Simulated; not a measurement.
# Bands, cutoff and cost in G0W0 for GaSe (GaSe-type monolayer), part 2 of 2

Wanted: a G0W0 gap for GaSe (GaSe-type monolayer) that is converged in bands and cutoff, or an estimate of the limit.

G0W0 on PBE, plane waves, PAW. Known limits of the many-body steps: not at the basis limit; coarse mesh for a sheet; no spin-orbit coupling.

So far. Step 5 (1991 empty bands, screening to 165 eV): Against the run with 6×6×1 mesh, 1084 empty bands, screening to 110 eV, the gap moves by −0.02 eV.

## 6. Changing the k mesh: 3×3×1 mesh, 503 empty bands, screening to 66 eV

A second mesh at equal bands and cutoff isolates the sampling error. Bands and cutoff differ from the step before, so it is read against an earlier run that matches them.

input.yaml

```yaml
crystal:
  lattice:
    - [3.8169664597, 0.0, 0.0]
    - [-1.9084832298, 3.3055899195, 0.0]
    - [0.0, 0.0, 32.8]
  atoms:
    - { symbol: Ga, position: [0.3333333333, 0.6666666667, 0.537629852] }
    - { symbol: Ga, position: [0.3333333333, 0.6666666667, 0.462370148] }
    - { symbol: Se, position: [0.6666666667, 0.3333333333, 0.5733287858] }
    - { symbol: Se, position: [0.6666666667, 0.3333333333, 0.4266712142] }
  periodic: [true, true, false]
kpoints:
  mp_grid: { grid: [3, 3, 1] }
hamiltonian:
  xc: pbe
  pseudopotentials: { kind: paw, paw: { folder: "./paw" } }
scf:
  occupations: { method: fixed }
gw:
  n_empty_bands: 503
  ecut_chi: 66.0
  qp_bands: [v2, c2]
  qp_kpoints: band_edges
  screening: { model: contour_deformation }
```

The run is started by

```console
$ dft run input.yaml --threads 3 --pin off --max-ram 92160MiB --backend cuda --events-out ev --progress --plain --runs-dir out --devices 1 --max-vram 13GiB
```

Numbers of over 12 decimals in the logs are rounded to 6 here.

The program printed:

```text
GPUs: using 1 of 1 available (devices: 1).
[...]
GPU FFT provider: cuFFT
GPU libraries: cuBLAS 13.8.2, cuFFT 12.4.0, cuSOLVER 12.3.4
Crystal: 4 atoms, lattice volume = 413.848 Å³
Basis set: ecut = 420 eV, 8089 PW (Γ)
Bands: 35, of which v1, the nominal top of the filled ones, is band 29 counted from 1 (28 counted from 0)
Symmetry: 12 space group operations
[...]
k-points: 3 of 9 (time reversal used)
[...]
0    30     -3.9303    -9.9356    -3.4782   -13.8952  0.7542    -3.4434    -3.4489  root
     0    31     -2.9332    -8.4059    -4.0496   -12.9825  0.7480    -2.3961    -2.4062  root
     1    28     -7.1253   -17.9287     2.3869   -15.0160  0.7194    -7.6605    -7.6510  root
     1    29     -6.2743   -15.8682     1.6238   -13.8232  0.7358    -6.7001    -6.6955  root
     1    30     -3.2864    -7.2407    -3.6250   -11.1215  0.7575    -3.0290    -3.0306  root
     1    31     -3.1337    -9.7863    -3.5917   -13.8877  0.7486    -2.6173    -2.6241  root
[key lines of the parts left out:]
SCF converged after 9 iterations
Free energy (F): -18506.167038 eV
Fermi energy:    -5.821580 eV
```

The job ended after 22 s (1 × NVIDIA H100 80GB HBM3 (shared by 6 runs) with 3 threads of AMD EPYC 7R13 (Zen 3), shared host; peak memory 1.6 GiB).

Numbers from this step:

* bands summed: 532
* plane waves in the screening matrix: 541
* G0W0 gap on the mesh: 2.699 eV
* k of the valence top: 0, 0, 0
* k of the conduction bottom: 0, 0, 0
* starting gap on the mesh: 1.891 eV
* least direct G0W0 gap on the computed points: 2.699 eV

Against the run with 6×6×1 mesh, 503 empty bands, screening to 66 eV, the gap moves by −0.52 eV, while the start moved by +0.08 eV. A band edge is found at another k point on this mesh.

## 7. Changing the k mesh: 9×9×1 mesh, 503 empty bands, screening to 66 eV

Edit input.yaml of step 6 so:

```diff
@@ -12,3 +12,3 @@
 kpoints:
-  mp_grid: { grid: [3, 3, 1] }
+  mp_grid: { grid: [9, 9, 1] }
 hamiltonian:
```

The program printed:

```text
GPUs: using 1 of 1 available (devices: 1).
[...]
GPU FFT provider: cuFFT
GPU libraries: cuBLAS 13.8.2, cuFFT 12.4.0, cuSOLVER 12.3.4
Crystal: 4 atoms, lattice volume = 413.848 Å³
Basis set: ecut = 420 eV, 8089 PW (Γ)
Bands: 35, of which v1, the nominal top of the filled ones, is band 29 counted from 1 (28 counted from 0)
Symmetry: 12 space group operations
[...]
k-points: 12 of 81 (time reversal used)
[...]
1    31     -2.4079    -8.8380    -3.5752   -13.1348  0.7736    -1.6756    -1.6864  root
[...]
11    28     -7.3189   -15.4565     1.6186   -13.0661  0.7487    -8.1055    -8.0906  root
    11    29     -7.1830   -17.1418     2.2155   -14.1868  0.7271    -7.9401    -7.9225  root
    11    30     -3.1728    -6.9493    -3.1726   -10.4932  0.7802    -2.7991    -2.8015  root
    11    31     -2.5681   -10.1361    -3.4592   -14.4556  0.7647    -1.6917    -1.7079  root
[key lines of the parts left out:]
SCF converged after 9 iterations
Free energy (F): -18506.600176 eV
Fermi energy:    -5.804122 eV
```

Elapsed: 72 s, on 1 × NVIDIA H100 80GB HBM3 (shared by 6 runs) with 3 threads; peak memory 2.7 GiB.

This step gave:

```
bands summed                                 : 532
plane waves in the screening matrix          : 541
G0W0 gap on the mesh                         : 3.268 eV
k of the valence top                         : 0, 0.1111, 0
k of the conduction bottom                   : 0, 0, 0
starting gap on the mesh                     : 1.800 eV
least direct G0W0 gap on the computed points : 3.370 eV
```

Against the run with 3×3×1 mesh, 503 empty bands, screening to 66 eV, the gap moves by +0.57 eV, while the start moved by −0.09 eV. A band edge is found at another k point on this mesh.

## 8. Side by side

Times are wall times on 1 × NVIDIA H100 80GB HBM3 (shared by 6 runs) with 3 threads of AMD EPYC 7R13 (Zen 3), shared host. The host was busy with other work, so they are no guide to cost.

```tsv
mesh	files	frequency	bands summed	cutoff (eV)	start (eV)	G0W0 (eV)	time	host memory (GiB)
6×6×1	default PAW	contour deformation	207	33	1.812	3.168	26 s	1.4
6×6×1	default PAW	contour deformation	532	66	1.812	3.215	38 s	2.1
6×6×1	default PAW	contour deformation	1113	110	1.812	3.203	60 s	3.8
6×6×1	default PAW	contour deformation	2020	165	1.812	3.181	3 min	7.8
3×3×1	default PAW	contour deformation	532	66	1.891	2.699	22 s	1.6
9×9×1	default PAW	contour deformation	532	66	1.800	3.268	72 s	2.7
```

How the two edges are built up, in eV (the quasiparticle level is the starting level plus Σx plus Σc less Vxc):

```tsv
run	edge	start	Σx	Σc	Vxc	Z	QP
207 bands	valence top	-5.81	-15.99	1.70	-13.93	0.76	-6.17
207 bands	conduction bottom	-4.00	-10.20	-2.73	-13.93	0.78	-3.00
532 bands	valence top	-5.81	-15.99	1.38	-13.93	0.75	-6.49
532 bands	conduction bottom	-4.00	-10.20	-3.01	-13.93	0.78	-3.28
1113 bands	valence top	-5.81	-15.99	1.18	-13.93	0.75	-6.69
1113 bands	conduction bottom	-4.00	-10.20	-3.21	-13.93	0.78	-3.49
2020 bands	valence top	-5.81	-15.99	1.08	-13.93	0.75	-6.80
2020 bands	conduction bottom	-4.00	-10.20	-3.34	-13.93	0.78	-3.61
```

## 9. Summary of results

| Item | Value |
| --- | --- |
| 207 bands, 33 eV | 3.168 eV |
| 532 bands, 66 eV | 3.215 eV |
| 1113 bands, 110 eV | 3.203 eV |
| 2020 bands, 165 eV | 3.181 eV |
| estimated limit in bands and cutoff | 3.15 eV |
| mesh and start | 6×6×1, PBE |

A line in one over the bands through the two highest rungs gives 3.15 eV, −0.03 eV from the top rung; the pair below gives 3.19 eV, in fair agreement. The rungs stand 0.01 eV (207 bands), 0.06 eV (532 bands), 0.05 eV (1113 bands) and 0.03 eV (2020 bands) from it. From 207 to 2020 bands the gap moves by +0.01 eV while the time grows 7.0-fold. Σc changes by −0.62 eV at the valence top and −0.61 eV at the conduction bottom, so the levels themselves move more than the gap between them. On the 3×3×1 mesh in place of 6×6×1 the gap differs by −0.52 eV, of which +0.08 eV is already in the start. On the 9×9×1 mesh in place of 6×6×1 the gap differs by +0.05 eV, of which −0.01 eV is already in the start. The mesh in the plane is coarse for a sheet; gap and any exciton binding can still move on denser ones. The many-body steps are scalar-relativistic: spin-orbit coupling is not in them.

[Paths, hosts, dates, memory and timing lines, banners, echoed tables and standing remarks are left out of the program output.]

[Logs are printed without paths, hosts, clocks, repeated set-up lines and the standing remarks that a program may print on its own settings, such as how far it seeks lower states.]

[Runs of the session that timed out or met a known fault of the program may be left out.]

[Cells called generated may have been cut or substituted from an entry of the Crystallography Open Database or the Materials Project.]

[Hosts, paths, dates, database ids (printed as entryN), source tags and the programs' standing remarks are cut or masked in the printed files.]
